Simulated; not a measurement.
```
A hypothetical structure for TbCr2Ge2
1.0
     4.19231    0.00000    0.00000
    -2.09616    3.63065    0.00000
     0.00000    0.00000    6.85005
Tb Ge Cr
1 2 2
Direct
  0.00000 0.00000 0.00000
  0.66667 0.33333 0.73900
  0.33333 0.66667 0.26100
  0.66667 0.33333 0.36416
  0.33333 0.66667 0.63584
# method: DFT, PBE, plane-wave PAW, default files, scalar-relativistic, ferromagnetic start, cell and ions relaxed at zero pressure
# program: unnamed code
# settings: cutoff 420 eV, 8×8×4 k-mesh, Fermi-Dirac occupations, smearing width 0.05 eV, collinear spin, starting moments 6 0 0 3 3 μB
# cost: 1 run, 85 s in all on 4 threads of Intel Xeon Platinum 8488C (Sapphire Rapids), shared host (the runs of this entry)
# notes: In doubt: a part-filled 4f shell, where there is one, can sit in one of many states, so energies may not be the lowest and differences between runs may mislead; derivatives with an open 4f shell can jump between states, which bears on forces and vibrations. The run is spin-polarised, with a total moment of -0.74 μB a cell (absolute 13.45). The program’s warnings: seeded moment not kept. The f shell may be open and has no Hubbard U, so its place in energy and the volume are uncertain. Spin-orbit coupling is left out, which can matter for elements this heavy.
# space group, relaxed: P-3m1
# conventional cell: a = 4.192, b = 4.192, c = 6.850 Å; α = 90.0°, β = 90.0°, γ = 120.0°
# volume per atom: 20.85 Å³ (guess 18.97)
# total moment: 0.74 μB in the cell of 5 atoms
```

[Logs are printed without paths, hosts, clocks, repeated set-up lines and the standing remarks that a program may print on its own settings, such as how far it seeks lower states.]

[Hosts, paths, dates, database ids (printed as entryN), source tags and the programs' standing remarks are cut or masked in the printed files.]
